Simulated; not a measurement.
# 1T-PbCl2 monolayer in a perpendicular field, part 2 of 2

Aim: how the 1T-PbCl2 monolayer screens a field along its normal, and what the field does to its bands. A positive field points along +c.

Plane-wave DFT, PBE-D3(BJ), built-in PAW.

So far, gap on the k-mesh (eV): step 2 (relaxing the slab) 3.11.

### Step 3. Single point, field 0

A sawtooth potential applies the field, turning back in the middle of the vacuum. With the dipole correction the typed value is the field outside the slab. The induced dipole is small, so the SCF threshold is tight.

The cell differs from the one that the last finished run ended in (c 36.794 → 21.038 Å).

input.yaml reads:

```yaml
crystal:
  lattice:
    - [4.3281494435, 0.0, 0.0]
    - [-2.1640747218, 3.7482873695, 0.0]
    - [0.0, 0.0, 21.0376350454]
  atoms:
    - { symbol: Cl, position: [0.6666666667, 0.3333333333, 0.4278047404] }
    - { symbol: Pb, position: [0.0, 0.0, 0.5] }
    - { symbol: Cl, position: [0.3333333333, 0.6666666667, 0.5721952596] }
kpoints:
  mp_grid: { grid: [18, 18, 1] }
  band_path:
    path: [[0, 0, 0], [0.5, 0, 0], [0.33333333, 0.33333333, 0], [0, 0, 0]]
    npoints: 16
hamiltonian:
  xc: pbe
  dispersion: d3bj
scf:
  occupations: { method: fermi_dirac, width: 0.02585 }
  convergence: { dr2_threshold: 1.0e-10 }
efield:
  axis: 3
  dipole_correction: true
  ramp_position: 0.97
  ramp_width: 0.06
  amplitude: 0
output:
  dos: { projected: true, e_range: [-6, 5] }
  write_potential: true
  write_density: true
  volumetric_format: npy
  elf: true
```

Run with:

```sh
> dft run input.yaml --threads 2 --pin off --max-ram 3072MiB --backend cpu --events-out ev --progress --plain --runs-dir out
```

Numbers of over 12 decimals in the logs are rounded to 6 here.

What it wrote:

```text
[...]
Crystal: 3 atoms, lattice volume = 341.297 Å³
Basis set: ecut = 420 eV, 6677 PW (Γ)
Bands: 18, of which v1, the nominal top of the filled ones, is band 14 counted from 1 (13 counted from 0)
Symmetry: 6 space group operations
k-points: 37 of 324 (time reversal used)
[...]
SCF iter   1: F=—  HF=-14069.277946 eV  |F-HF|=—  |Δ(HF+E_count)|=         —  Δρ=4.03e-4  dr2=7.42e-4  ethr=1.77e-3  p=0.000 e·Å  D=1.84e-14 V/Å  ΔV_dip=-0.00 eV  dr2_dipole=1.32e-9  V_vac-E_F(+/−)=5.80/5.80 eV  ⟨swp⟩=8.8  Hψ=4543  notcnv=0
efield: sawtooth ramp at fractional position 0.9700 (set: `efield.ramp_position`, or a place that a band, a saddle search or an elastic batch's reference lends), width 0.0600; the density the first Hamiltonian is built on has a dipole p = 0.000 e·Å; the dipole correction subtracts the counter field D = 1.84e-14 V/Å, which shifts the + side's vacuum level by -0.00 eV against the − side's; the planar-averaged density in the ramp window peaks in size at 1.3e-6 e/Å³
[...]
SCF iter   2: F=—  HF=-14069.278383 eV  |F-HF|=—  |Δ(HF+E_count)|=   4.38e-4  Δρ=1.77e-4  dr2=1.68e-4  ethr=2.65e-6  p=-0.000 e·Å  D=-1.22e-5 V/Å  ΔV_dip=0.00 eV  dr2_dipole=6.26e-9  V_vac-E_F(+/−)=5.77/5.77 eV  ⟨swp⟩=3.2  Hψ=1939  notcnv=0
[...]
SCF iter   9: F=-14069.278678 eV  HF=-14069.278678 eV  |F-HF|=5.28e-11  |Δ(HF+E_count)|=  3.35e-10  Δρ=8.61e-8  dr2=4.60e-11  ethr=1.00e-12  p=-0.000 e·Å  D=-3.37e-7 V/Å  ΔV_dip=0.00 eV  dr2_dipole=2.60e-12  V_vac-E_F(+/−)=5.76/5.76 eV  ⟨swp⟩=2.9  Hψ=2536  notcnv=0
SCF 1 converged in 9 iterations: F = -14069.278678 eV  dr2 = 4.60e-11
[...]
NSCF: frozen V_eff on 49 k-points
efield: sawtooth ramp at fractional position 0.9700 (kept from the solve that this one continues, or follows in the run), width 0.0600; the density the first Hamiltonian is built on has a dipole p = -0.000 e·Å; the dipole correction subtracts the counter field D = -3.37e-7 V/Å, which shifts the + side's vacuum level by +0.00 eV against the − side's; the planar-averaged density in the ramp window peaks in size at 1.4e-7 e/Å³
[...]
SCF converged after 9 iterations
Free energy (F): -14069.278678 eV
[...]
Internal energy: -14069.278678 eV  (E = F + TS)
E sigma→0 (E₀):  -14069.278678 eV
Fermi energy:    -2.958000 eV
Dipole field:    D = 0.000001 V/Å  (p = 0.000002 e·Å, saw-weighted, corrected)
Work function:   Φ+ = 5.7604 eV   Φ− = 5.7604 eV
Levels:          The Fermi level and band energies are counted from a zero that moves with the ramp; work functions are not
[...]
--- Band table (eV; the first three rows and the last of 37) ---
  k-point 0: bands = [... 10 lower, -5.7684, -5.7684, -5.6456, -5.1115, -1.4321, 0.3549, 0.3549, 2.2124]
  k-point 1: bands = [... 10 lower, -5.7963, -5.7494, -5.6422, -5.0591, -1.3577, 0.2917, 0.3817, 2.2773]
  k-point 2: bands = [... 10 lower, -5.8794, -5.7181, -5.6364, -4.9458, -1.1595, 0.1602, 0.4569, 2.4345]
  k-point 36: bands = [... 10 lower, -6.7085, -5.6524, -5.6524, -4.5427, 0.5474, 0.5474, 0.8190, 4.1393]
```

It took 23 s on 2 threads of Arm Neoverse V2, shared host; peak memory 0.62 GiB.

In the SCF lines HF is the Harris–Foulkes energy and dr2 the Hartree energy of the density residual, in eV; the loop may stop once dr2 is under the threshold and the program's other checks hold. Hψ counts applications of the Hamiltonian.

Numbers from this step:

- dipole along the normal: 2.49e-6 e·Å
- gap along the path: 3.111 eV
- smallest direct gap along the path: 3.679 eV
- ionisation energy, upper face: 7.345 eV
- electron affinity, upper face: 4.235 eV
- gap, the smaller of path and mesh: 3.111 eV

Running mean over a fixed 2.8 Å (it still follows the layers) of the planar mean; the ramp of the sawtooth is left out. Electron's electrostatic potential energy less the Fermi level against z:

```tsv
z (Å)	electron's electrostatic potential energy less the Fermi level (eV)
3.0	5.76
3.5	5.76
4.0	5.76
4.5	5.76
5.0	5.76
5.5	5.76
6.0	5.75
6.5	5.68
7.0	5.34
7.5	4.19
8.0	2.60
8.5	1.02
9.0	-1.01
9.5	-3.06
10.0	-4.20
10.5	-4.31
11.0	-4.23
11.5	-3.18
12.0	-1.17
12.5	0.879
13.0	2.49
13.5	4.07
14.0	5.28
14.5	5.67
15.0	5.74
15.5	5.76
16.0	5.76
16.5	5.76
17.0	5.76
17.5	5.76
18.0	5.76
```

The density of states has structure finer than the step of the table below, so its rows give means over 0.2 eV, whole bins alone (the curve runs from -6 to 3.51 eV). Peaks (eV: height): -3.30: 11.3, -2.77: 24.8, -2.64: 43.8, -1.81: 9.69.

Table of density of states by energy, zero at the Fermi level of the run, which the smearing sets inside the gap; means over each step:

energy (eV), density of states (states/eV a cell) and a bar:
```
     -4.6        0.0 
     -4.4        2.0 #####
     -4.2        4.1 ###########
     -4.0        3.4 #########
     -3.8        4.2 ###########
     -3.6        4.2 ############
     -3.4        5.0 ##############
     -3.2        4.6 #############
     -3.0        2.0 ######
     -2.8        9.5 ##########################
     -2.6       10.9 ##############################
     -2.4        0.0 
     -2.2        0.1 
     -2.0        0.9 ##
     -1.8        6.7 ##################
     -1.6        2.1 ######
     -1.4        0.0 
     -1.2        0.0 
     -1.0        0.0 
     -0.8        0.0 
     -0.6        0.0 
     -0.4        0.0 
     -0.2        0.0 
      0.0        0.0 
      0.2        0.0 
      0.4        0.0 
      0.6        0.0 
      0.8        0.0 
      1.0        0.0 
      1.2        0.0 
      1.4        0.0 
      1.6        0.2 #
      1.8        0.4 #
      2.0        0.5 #
      2.2        0.8 ##
      2.4        2.9 ########
      2.6        1.9 #####
      2.8        1.3 ####
      3.0        2.9 ########
      3.2        2.5 #######
      3.4        2.6 #######
```

Projected DOS per atom over height of the atomic layer and energy from the Fermi level. Layers: Cl Pb Cl from below.

Ten even steps from '0' (0.0 states/eV) to '9' (4.8 states/eV), each cell a mean:
```
040
030
030
000
000
000
000
000
000
000
000
000
313
000
909
303
313
313
000
000
000
000
```
Columns: height of the atomic layer (Å) from 9 to 12.0; rows upwards: energy from the Fermi level (eV) from -5.96 to 3.49.

The electronic bands at the labelled points (eV, zero at the Fermi level of the run, which the smearing sets inside the gap):

```tsv
point	band 11	band 12	band 13	band 14	band 15	band 16	band 17	band 18
Γ	-2.81	-2.81	-2.69	-2.15	1.53	3.31	3.31	5.17
halfway	-3.18	-2.72	-2.66	-1.80	2.29	3.22	3.71	5.89
M	-3.30	-2.73	-2.65	-1.90	2.41	3.99	4.04	6.21
halfway	-3.48	-2.77	-2.63	-1.72	2.85	3.78	3.95	6.53
K	-3.75	-2.69	-2.69	-1.58	3.51	3.51	3.78	7.10
halfway	-3.12	-2.84	-2.62	-1.74	2.70	2.97	3.83	6.13
Γ	-2.81	-2.81	-2.69	-2.15	1.53	3.31	3.31	5.17
```

ELF in the ca plane at fractional y = 0.000, with atoms of Pb within 0.2 Å of it. It is the smooth field of the valence electrons, not physical close to the nuclei.

Ten even steps from '0' (0.00) to '9' (0.70), each cell a mean:
```
00000000000000000000246201553100000000000000
00000000000000000000135545641000000000000000
00000000000000000122112455321221000000000000
00000000000000001356642121135664210000000000
00000000000000012579984100369986310000000000
00000000000000013589985101379997420000000000
00000000000000002478863111257875310000000000
00000000000000001234322233223443100000000000
00000000000000000001124566531100000000000000
00000000000000000000146423552000000000000000
00000000000000000000255100463100000000000000
```
Columns run along c (16.0 Å, from fractional 0.08 to 0.84 of the cell), rows up along a (4.3 Å). Atoms in or near the plane, at fractional coordinates: Pb at (0.50, 0.00).

Valence density in the ca plane at fractional y = 0.000, with atoms of Pb within 0.2 Å of it. It is the smooth field of the valence electrons, not physical close to the nuclei.

Ten steps, logarithmic in the rise over the least value, from '0' (0.00 × 1e0 e/Å³) to '9' (8.95 × 1e0 e/Å³), each cell a mean:
```
00000000000000000000135898741000000000000000
00000000000000000000124676531000000000000000
00000000000000000000112343211100000000000000
00000000000000000001111111111110000000000000
00000000000000000012221111122210000000000000
00000000000000000012221101122210000000000000
00000000000000000011221111112110000000000000
00000000000000000001111222211100000000000000
00000000000000000000113455321000000000000000
00000000000000000000125788631000000000000000
00000000000000000000136899742000000000000000
```
Columns run along c (16.0 Å, from fractional 0.08 to 0.84 of the cell), rows up along a (4.3 Å). Atoms in or near the plane, at fractional coordinates: Pb at (0.50, 0.00).

Electrostatic potential energy in the ca plane at fractional y = 0.000, with atoms of Pb within 0.2 Å of it. With pseudopotentials it is smooth inside the atoms' cores, unlike the true potential.

Ten even steps from '0' (-35 eV) to '9' (3 eV), each cell a mean:
```
99999999999999999999861000048999999999999999
99999999999999999999874000268999999999999999
99999999999999999999987655789999999999999999
99999999999999999999998888899999999999999999
99999999999999999999999999999999999999999999
99999999999999999999999999999999999999999999
99999999999999999999999988999999999999999999
99999999999999999999998777889999999999999999
99999999999999999999986312578999999999999999
99999999999999999999872000058999999999999999
99999999999999999999860020037999999999999999
```
Columns run along c (16.0 Å, from fractional 0.08 to 0.84 of the cell; values clipped at the 3rd and 97th percentile), rows up along a (4.3 Å). Atoms in or near the plane, at fractional coordinates: Pb at (0.50, 0.00).

The gap is 3.11 eV, with the valence edge 7.35 eV and the conduction edge 4.23 eV under the upper vacuum level. Spin-orbit coupling, left out in this run, matters for the bands of elements this heavy.

### Step 4. Single point, field 0.1 V/Å

Changes to input.yaml since step 3:

```diff
@@ -25,5 +25,4 @@
   ramp_width: 0.06
-  amplitude: 0
+  amplitude: 0.1
 output:
-  dos: { projected: true, e_range: [-6, 5] }
   write_potential: true
@@ -31,2 +30 @@
   volumetric_format: npy
-  elf: true
```

What it wrote:

```text
[...]
Crystal: 3 atoms, lattice volume = 341.297 Å³
Basis set: ecut = 420 eV, 6677 PW (Γ)
Bands: 18, of which v1, the nominal top of the filled ones, is band 14 counted from 1 (13 counted from 0)
Symmetry: 6 space group operations
k-points: 37 of 324 (time reversal used)
[...]
--- Band table (eV; the first three rows and the last of 37) ---
  k-point 0: bands = [... 10 lower, -5.7657, -5.7657, -5.6478, -5.1102, -1.4326, 0.3546, 0.3546, 2.0465]
  k-point 1: bands = [... 10 lower, -5.7944, -5.7474, -5.6439, -5.0580, -1.3582, 0.2912, 0.3814, 2.0970]
  k-point 2: bands = [... 10 lower, -5.8786, -5.7169, -5.6373, -4.9451, -1.1600, 0.1596, 0.4566, 2.2224]
  k-point 36: bands = [... 10 lower, -6.7091, -5.6636, -5.6411, -4.5428, 0.5467, 0.5473, 0.8187, 4.1277]
[key lines of the parts left out:]
SCF converged after 11 iterations
Free energy (F): -14069.280483 eV
Fermi energy:    -2.958321 eV
Dipole field:    D = 0.019143 V/Å  (p = 0.036106 e·Å, saw-weighted, corrected)
```

Elapsed: 24 s, on 2 threads; peak memory 0.6 GiB.

The dipole is 0.0361 e·Å, and the gap 3.110 eV.

### Step 5. Atoms held, field -0.1 V/Å

Changes to input.yaml since step 4:

```diff
@@ -25,3 +25,3 @@
   ramp_width: 0.06
-  amplitude: 0.1
+  amplitude: -0.1
 output:
```

What it wrote:

```text
[...]
Crystal: 3 atoms, lattice volume = 341.297 Å³
Basis set: ecut = 420 eV, 6677 PW (Γ)
Bands: 18, of which v1, the nominal top of the filled ones, is band 14 counted from 1 (13 counted from 0)
Symmetry: 6 space group operations
k-points: 37 of 324 (time reversal used)
[...]
--- Band table (eV; the first three rows and the last of 37) ---
  k-point 0: bands = [... 10 lower, -5.7657, -5.7657, -5.6478, -5.1102, -1.4326, 0.3546, 0.3546, 2.0465]
  k-point 1: bands = [... 10 lower, -5.7944, -5.7474, -5.6439, -5.0580, -1.3582, 0.2912, 0.3814, 2.0970]
  k-point 2: bands = [... 10 lower, -5.8786, -5.7169, -5.6373, -4.9451, -1.1600, 0.1596, 0.4566, 2.2224]
  k-point 36: bands = [... 10 lower, -6.7091, -5.6636, -5.6411, -4.5429, 0.5467, 0.5473, 0.8187, 4.1277]
[key lines of the parts left out:]
SCF converged after 11 iterations
Free energy (F): -14069.280483 eV
Fermi energy:    -2.958321 eV
Dipole field:    D = -0.019143 V/Å  (p = -0.036106 e·Å, saw-weighted, corrected)
```

Wall time 24 s (2 threads); peak memory 0.61 GiB.

The dipole is -0.0361 e·Å, and the gap 3.110 eV.

### Step 6. Response, atoms held

This step: plane-wave DFT, PBE-D3(BJ), built-in PAW; response to a field along the normal, atoms held.

The dipoles give the slope, and the difference of two potentials shows where the field is screened.

Numbers from this step:

```
equivalent conductor thickness p/(ε₀AE) : 4.027 Å
distance between the outer atoms        : 3.038 Å
```

The dipole of the cell by applied field:

```tsv
applied field (V/Å)	dipole of the cell (e·Å)
-0.1000	-0.0361
0.0000	2.5e-6
0.1000	0.0361
```

Local field over the applied field, running mean. From the potentials at -0.1 and 0.1 V/Å; running mean over 2.5 Å. Local field over applied field against z:

```tsv
z (Å)	local field over applied field
4.5	1.000
5.0	0.999
5.5	0.996
6.0	0.986
6.5	0.958
7.0	0.891
7.5	0.774
8.0	0.627
8.5	0.469
9.0	0.326
9.5	0.226
10.0	0.174
10.5	0.155
11.0	0.171
11.5	0.221
12.0	0.317
12.5	0.458
13.0	0.615
13.5	0.764
14.0	0.884
14.5	0.955
15.0	0.985
15.5	0.996
16.0	0.999
16.5	1.000
```

Electrons, planar mean, per unit field. Induced electron density against z:

z (Å), induced electron density (e/Å³ per V/Å) and a bar from the least value:
```
     4.09    0.00000 ###############
     4.38    0.00000 ###############
     4.82    0.00000 ###############
     5.11    0.00001 ###############
     5.55    0.00002 ###############
     5.84    0.00004 ###############
     6.14    0.00008 ###############
     6.57    0.00022 ################
     6.87    0.00042 #################
     7.16    0.00078 ###################
     7.60    0.00178 ########################
     7.89    0.00264 #############################
     8.33    0.00290 ##############################
     8.62    0.00202 #########################
     8.91    0.00145 #######################
     9.35    0.00086 ###################
     9.64    0.00039 #################
     9.93   -0.00019 ##############
    10.37   -0.00018 ##############
    10.66    0.00018 ################
    11.10    0.00019 ################
    11.40   -0.00039 #############
    11.69   -0.00086 ###########
    12.13   -0.00145 #######
    12.42   -0.00202 #####
    12.71   -0.00290 
    13.15   -0.00264 #
    13.44   -0.00178 ######
    13.88   -0.00078 ###########
    14.17   -0.00042 #############
    14.46   -0.00022 ##############
    14.90   -0.00008 ###############
    15.19   -0.00004 ###############
    15.49   -0.00002 ###############
    15.92   -0.00001 ###############
    16.22    0.00000 ###############
    16.65    0.00000 ###############
    16.95    0.00000 ###############
```

The smaller of the gaps on the path and on the k-mesh, counted as 0 under 0.03 eV; in a wide-gap layer a fall can come from a state in the tilted vacuum. The gap stays at 3.11 eV for applied field from -0.1 to 0.1 V/Å.

By hand: between -0.1 and 0.1 V/Å the dipole changes by 0.07221 e·Å, a slope of 0.3611 e·Å²/V. A perfect conductor of thickness t has p = ε₀AEt, so t = 180.95 × 0.3611 / 16.223 = 4.03 Å (e/ε₀ = 180.95 V·Å, A in Å²).

The induced dipole is that of a conductor 4.03 Å thick.

### Step 7. Summary of results

```
gap without field                          : 3.11 eV
ionisation energy, upper face              : 7.35 eV
electron affinity, upper face              : 4.23 eV
equivalent conductor thickness, atoms held : 4.03 Å
```

**Reading.** The induced dipole equals that of a perfect conductor 4.03 Å thick, while the outer atoms lie 3.04 Å apart; an out-of-plane ε follows only once a thickness t is chosen, by 1 − 1/ε = 4.03 Å / t. The gap stays within 0.01 eV of 3.11 eV over the fields run, up to 0.1 V/Å in size. Semilocal functionals give gaps that are too small, and excitons are not included. Spin-orbit coupling is left out, which matters for the bands of elements this heavy.

[Logs are printed without paths, hosts, clocks, repeated set-up lines and the standing remarks that a program may print on its own settings, such as how far it seeks lower states.]

[Hosts, paths, dates, database ids (printed as entryN), source tags and the programs' standing remarks are cut or masked in the printed files.]

[Maps of the electrostatic potential energy from the program leave out the sawtooth potential of an applied field or a dipole correction, so their vacuum need not be flat; planar profiles and work functions include it.]
